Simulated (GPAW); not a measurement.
# Collinear magnetic orders of Fe2 on Ag4 001 with GPAW, part 2 of 2

Wanted: the moments of Fe2 on Ag4 001 and the energy of each order that was tried.

GPAW 26.7.0; PBE; plane waves with GPAW's PAW setups, scalar-relativistic.

So far. Step 2 (Order 1, typed as ferro ++): After 39 cycles the largest moment stands at 2.89 μB.

## 3. Run 2 (antiferro +-)

An opposed order shows whether the pairs that it reverses prefer unlike signs.

File order2.py:

```python
import json
import numpy as np
from ase import Atoms
from ase.parallel import paropen, parprint
from gpaw import GPAW

atoms = Atoms(['Ag', 'Ag', 'Ag', 'Ag', 'Fe', 'Fe'],
    cell=[[2.889238, 0.0, 0.0],
         [0.0, 2.889238, 0.0],
         [0.0, 0.0, 21.269]],
    scaled_positions=[[0.0, 0.0, 0.2821],
         [0.5, 0.5, 0.378131],
         [0.0, 0.0, 0.474162],
         [0.5, 0.5, 0.570193],
         [0.0, 0.0, 0.651438],
         [0.5, 0.5, 0.7179]],
    pbc=True,
    magmoms=[0.0, 0.0, 0.0, 0.0, 2.6, -2.6])
atoms.calc = GPAW(mode={'name': 'pw', 'ecut': 450},
    xc='PBE',
    kpts={'size': (18, 18, 1), 'gamma': True},
    occupations={'name': 'fermi-dirac', 'width': 0.05},
    convergence={'density': 1e-05, 'energy': 1e-05},
    maxiter=250,
    mixer={'name': 'pulay', 'beta': 0.03, 'nmaxold': 8, 'weight': 100},
    symmetry={'tolerance': 1e-4},
    txt='order2.txt')
e = atoms.get_potential_energy(force_consistent=True)
res = {'free_energy': e, 'energy_sigma0': atoms.get_potential_energy(), 'fermi_energy': atoms.calc.get_fermi_level()}
res['moments'] = atoms.get_magnetic_moments().tolist()
res['total'] = atoms.get_magnetic_moment()
parprint('site moments (muB):', np.round(res['moments'], 3))
parprint(f"total moment: {res['total']:.3f} muB")
parprint(f'free energy: {e:.6f} eV')
atoms.calc.write('order2.gpw')
with paropen('results.json', 'w') as f:
    json.dump(res, f)
```

Launch:

```sh
$ OMP_NUM_THREADS=1 mpirun -n 8 gpaw python order2.py > order2.log
```

Numbers of over 12 decimals in the logs are rounded to 6 here.

The log of the run:

```text
site moments (muB): [ 3.000e-03  3.000e-03 -1.000e-03  2.500e-02  2.059e+00 -2.727e+00]
total moment: -0.779 muB
free energy: -26.533411 eV

--- order2.txt ---
Input parameters:
  mode=PW(ecut=450),
  convergence={'density': 1e-05, 'energy': 1e-05},
  kpts=MonkhorstPack(size=(18, 18, 1), gamma=True),
  maxiter=250,
  mixer=Pulay(name='pulay', nmaxold=8, beta=0.03, weight=100, sigma=0.015, g_ss=None),
  occupations=Occupations(name='fermi-dirac', width=0.05),
  symmetry=Symmetry(tolerance=0.0001),
  xc=XC(name='PBE')

Diagonalizing LCAO Hamiltonian
Converting LCAO to pw mode
   .------.
  /|      |
 * |      |
 | |      |
 | |      |
 | |      |
 | |      |
 | |      |
 | | Fe   |
 | |      |
 | |      |
 Fe|      |
 | | Ag   |
 | |      |
 | |      |
 | |      |
 Ag|      |
 | | Ag   |
 | |      |
 | |      |
 | |      |
 Ag|      |
 | |      |
 | |      |
 | |      |
 | |      |
 | .------.
 |/      /
 *------*

Atoms  # Å, Bohr magnetons
|   | symbol |        x |        y |         z |    initial magnetic moments |
|---|--------|----------|----------|-----------|-----------------------------|
| 0 |     Ag | 0.000000 | 0.000000 |  5.999985 | ( 0.0000,  0.0000,  0.0000) |
| 1 |     Ag | 1.444619 | 1.444619 |  8.042468 | ( 0.0000,  0.0000,  0.0000) |
| 2 |     Ag | 0.000000 | 0.000000 | 10.084952 | ( 0.0000,  0.0000,  0.0000) |
| 3 |     Ag | 1.444619 | 1.444619 | 12.127435 | ( 0.0000,  0.0000,  0.0000) |
| 4 |     Fe | 0.000000 | 0.000000 | 13.855435 | ( 0.0000,  0.0000,  2.6000) |
| 5 |     Fe | 1.444619 | 1.444619 | 15.269015 | ( 0.0000,  0.0000, -2.6000) |

Unit cell  # Å
| periodic |        x |        y |         z |   lengths |    angles |
|----------|----------|----------|-----------|-----------|-----------|
|      yes | 2.889238 | 0.000000 |  0.000000 |  2.889238 | 90.000000 |
|      yes | 0.000000 | 2.889238 |  0.000000 |  2.889238 | 90.000000 |
|      yes | 0.000000 | 0.000000 | 21.269000 | 21.269000 | 90.000000 |

Number of symmetries: 8

BZ-sampling:
  Number of BZ points: 324
  Number of IBZ points: 55

  Monkhorst-Pack size: [18, 18, 1]
  Monkhorst-Pack shift: [0.027778, 0.027778, 0.0]

Plane wave coefficients: 3883
Cutoff: 450.000000 eV

Spin-components: 2 (collinear spins)
Bands:           55
Projectors:      36
Spin-degeneracy: 1
Datatype:        complex128

Parallelization:
  kpt:    8
  domain: 1
  band:   1

Density:
  Valence electrons: 84.0
  Components: 2
  Grid points: [ 15  15 105]
  Charge: 0.0  # |e|

Potential:
  Grid points: [ 15  15 105]

[... setups left out ...]
Reference energy: -647630.214615  # eV

eigensolver:
  PPCG
  Converge bands: occupied
  niter=2

density mixing:
  Pulay-Mixer
  Linear mixing parameters: 0.03
  Old densities: 8
  Fourier metric: weight=100, sigma=0.015

occupation numbers:
  Fermi-Dirac:
    width: 0.0500  # eV

poisson solver:
  ecut: 3600.000000  # eV

xc functional:
  name: PBE with 2 nearest neighbor stencil

convergence criteria:
- Maximum integral of absolute [dens]ity change: 1e-05 electrons / valence electron
- Maximum [total energy] change in last 3 cyles: 1e-05 eV / valence electron
- Maximum integral of absolute [eigenst]ate change: 4e-08 eV^2 / valence electron
maximum number of iterations: 250

SCF iterations
|iter     |      energy | eigst |  dens |  magmom |
|---------|-------------|-------|-------|---------|
|iter:   1|       0s |  -37.856536 | -0.05 |       |  -0.0000|
|iter:   2|       3s |  -52.657841 | -0.53 | -0.68 |  +0.0038|
|iter:   3|       6s |  -28.663014 | -1.24 | -0.77 |  +0.0218|
|iter:   4|       9s |  -27.499977 | -2.32 | -1.17 |  +0.0030|
|iter:   5|      12s |  -27.003004 | -2.11 | -1.31 |  -0.0304|
|iter:   6|      15s |  -26.698927 | -2.33 | -1.41 |  -0.0574|
|iter:   7|      18s |  -26.529987 | -2.27 | -1.54 |  -0.0868|
|iter:   8|      21s |  -26.477085 | -2.76 | -1.62 |  -0.1201|
|iter:   9|      24s |  -26.481467 | -3.24 | -1.80 |  -0.1189|
|iter:  10|      27s |  -26.460568 | -3.20 | -1.81 |  -0.1571|
[... 42 iterations left out ...]
|iter:  53|     155s |  -26.504965c| -6.89 | -4.28 |  -0.7721|
|iter:  54|     158s |  -26.504972c| -7.59c| -4.38 |  -0.7739|
|iter:  55|     159s |  -26.504967c| -8.02c| -4.41 |  -0.7739|
|iter:  56|     162s |  -26.504991c| -7.59c| -4.44 |  -0.7766|
|iter:  57|     164s |  -26.504991c| -8.16c| -4.56 |  -0.7768|
|iter:  58|     167s |  -26.505005c| -7.87c| -4.62 |  -0.7785|
|iter:  59|     168s |  -26.504999c| -7.85c| -4.73 |  -0.7786|
|iter:  60|     169s |  -26.505005c| -7.93c| -4.85 |  -0.7794|
|iter:  61|     171s |  -26.504998c| -8.05c| -4.96 |  -0.7793|
|iter:  62|     172s |  -26.504997c| -8.46c| -5.09c|  -0.7794|

Converged in 62 steps
Energy contributions relative to reference atoms: (reference = -647630.214615)

Energy contributions:
  Kinetic:           9.118105
  Coulomb:         -11.909680
  Zero:              0.964598
  External:          0.000000
  Xc:              -24.649605
  Entropy:          -0.056828
  Spinorbit:         0.000000
  ----------------------------
  Free energy:     -26.533411
  Extrapolated:    -26.504997

dipole moment: (-25.063842, -25.063842, 0.005347)  # |e|*Ang

Total magnetic moment: (0.000000, 0.000000, -0.779421)

Local magnetic moments
|        x |        y |         z |
|----------|----------|-----------|
| 0.000000 | 0.000000 |  0.002899 |  # Ag   0
| 0.000000 | 0.000000 |  0.002595 |  # Ag   1
| 0.000000 | 0.000000 | -0.001183 |  # Ag   2
| 0.000000 | 0.000000 |  0.024919 |  # Ag   3
| 0.000000 | 0.000000 |  2.059349 |  # Fe   4
| 0.000000 | 0.000000 | -2.727486 |  # Fe   5

Fermi level: 2.570
Eigenvalues  # (at kpt = [-0.000, -0.000, 0.000])
| band index |      eig [eV] | occ [0-1] |      eig [eV] | occ [0-1] |
|------------|---------------|-----------|---------------|-----------|
|          0 |       -53.102 |     1.000 |       -53.067 |     1.000 |
|        ... |               |           |               |           |
|         35 |        -0.394 |     1.000 |        -0.380 |     1.000 |
|         36 |        -0.394 |     1.000 |        -0.380 |     1.000 |
|         37 |         0.191 |     1.000 |         0.137 |     1.000 |
|         38 |         0.783 |     1.000 |         0.335 |     1.000 |
|         39 |         0.783 |     1.000 |         0.335 |     1.000 |
|         40 |         0.956 |     1.000 |         0.625 |     1.000 |
|         41 |         1.887 |     1.000 |         1.153 |     1.000 |
|         42 |         2.188 |     1.000 |         1.755 |     1.000 |
|         43 |         2.909 |     0.001 |         2.689 |     0.084 |
|         44 |         3.085 |     0.000 |         3.039 |     0.000 |
|         45 |         3.085 |     0.000 |         3.039 |     0.000 |
|         46 |         3.469 |     0.000 |         3.609 |     0.000 |
|         47 |         3.666 |     0.000 |         3.717 |     0.000 |
|         48 |         5.616 |     0.000 |         5.200 |     0.000 |
|         49 |         6.742 |     0.000 |         6.723 |     0.000 |
|         50 |         7.491 |     0.000 |         7.452 |     0.000 |
|        ... |               |           |               |           |
|         54 |        13.237 |     0.000 |        13.206 |     0.000 |

No gap
No difference between direct/indirect transitions
```

It took 3 min on 8 MPI ranks of AMD EPYC 7B13 (Zen 3), shared host; peak memory 2.1 GiB; 24 min of CPU time.

Spin moment in the augmentation sphere by atom:

```
atom  spin moment in the augmentation sphere (μB)
 Ag1                                         0.00
 Ag2                                         0.00
 Ag3                                         0.00
 Ag4                                         0.02
 Fe5                                         2.06
 Fe6                                        -2.73
```

Numbers from this step:

```
magnetization : -0.7794 μB
final state   : ferrimagnetic
```

It lies 294 meV a seeded atom over the first start, and its largest moment is 2.73 μB against 2.89 μB.

## 4. Start 3: no spin polarisation

This run holds no moments, which gives a state to set the others against.

nospin.py is the script of step 3 with these lines changed:

```diff
@@ -16,4 +16,3 @@
          [0.5, 0.5, 0.7179]],
-    pbc=True,
-    magmoms=[0.0, 0.0, 0.0, 0.0, 2.6, -2.6])
+    pbc=True)
 atoms.calc = GPAW(mode={'name': 'pw', 'ecut': 450},
@@ -26,11 +25,7 @@
     symmetry={'tolerance': 1e-4},
-    txt='order2.txt')
+    txt='nospin.txt')
 e = atoms.get_potential_energy(force_consistent=True)
 res = {'free_energy': e, 'energy_sigma0': atoms.get_potential_energy(), 'fermi_energy': atoms.calc.get_fermi_level()}
-res['moments'] = atoms.get_magnetic_moments().tolist()
-res['total'] = atoms.get_magnetic_moment()
-parprint('site moments (muB):', np.round(res['moments'], 3))
-parprint(f"total moment: {res['total']:.3f} muB")
 parprint(f'free energy: {e:.6f} eV')
-atoms.calc.write('order2.gpw')
+atoms.calc.write('nospin.gpw')
 with paropen('results.json', 'w') as f:
```

Launch:

```sh
$ OMP_NUM_THREADS=1 mpirun -n 8 gpaw python nospin.py > nospin.log
```

The log of the run:

```text
free energy: -25.751245 eV

--- nospin.txt ---
Input parameters:
  mode=PW(ecut=450),
  convergence={'density': 1e-05, 'energy': 1e-05},
  kpts=MonkhorstPack(size=(18, 18, 1), gamma=True),
  maxiter=250,
  mixer=Pulay(name='pulay', nmaxold=8, beta=0.03, weight=100, sigma=0.015, g_ss=None),
  occupations=Occupations(name='fermi-dirac', width=0.05),
  symmetry=Symmetry(tolerance=0.0001),
  xc=XC(name='PBE')

[...]
|        ... |               |           |
|         36 |        -0.240 |     2.000 |
|         37 |         0.376 |     2.000 |
|         38 |         1.458 |     2.000 |
|         39 |         1.458 |     2.000 |
[...]
|         49 |         6.721 |     0.000 |
|         50 |         7.482 |     0.000 |
|         51 |         9.510 |     0.000 |
|        ... |               |           |
|         54 |        13.242 |     0.000 |

No gap
No difference between direct/indirect transitions

[key lines of the parts left out:]
Free energy:     -25.751245
Converged in 33 steps
dipole moment: (-25.072416, -25.072416, -0.033122)  # |e|*Ang
Fermi level: 2.385
```

Wall time 50 s (8 MPI ranks); peak memory 1.8 GiB; 6.7 min of CPU time.

This step gave:

```
final state : non-magnetic (no spin polarisation)
```

It lies 685 meV a seeded atom over the first start.

## 5. Energies of the orders

These are free energies at a smearing of 0.05 eV, so its entropy term is in the differences. They are divided by the number of seeded atoms, so that cells of unlike size compare.

Orders:

```
               start    final state  typed order kept  energy over the lowest (meV a seeded atom)  largest site moment (μB)  net moment (μB a primitive cell)  mesh matched  CPU time (s)
            ferro ++  ferromagnetic               yes                                           0                     2.892                             5.798           yes         934.4
        antiferro +-  ferrimagnetic               yes                                         294                     2.727                            0.7794           yes          1448
no spin polarisation   non-magnetic                 -                                       685.1                         0                                 0           yes         400.2
```

## 6. What came out

* lowest state found: ferromagnetic (typed ferro ++)
* largest site moment: 2.89 μB
* next state: ferrimagnetic, 294 meV a seeded atom higher
* energy gained by spin polarisation: 685 meV a seeded atom

In words: The lowest state found is ferromagnetic, reached from the start ferro ++, with moments up to 2.89 μB. The next state costs 294 meV a seeded atom. Only 3 starts are shown; other collinear patterns, canted and longer-period orders are not.

[Logs and program files are shortened in this print: banners, set-up blocks, solver, clock and traceback lines can be left out without a mark of their own.]

[Logs are printed without paths, hosts, clocks, repeated set-up lines and the standing remarks that a program may print on its own settings, such as how far it seeks lower states.]

[Hosts, paths, dates, database ids (printed as entryN), source tags and the programs' standing remarks are cut or masked in the printed files.]

[Where a cell is said to come from a database of computed structures, the database is the Materials Project.]
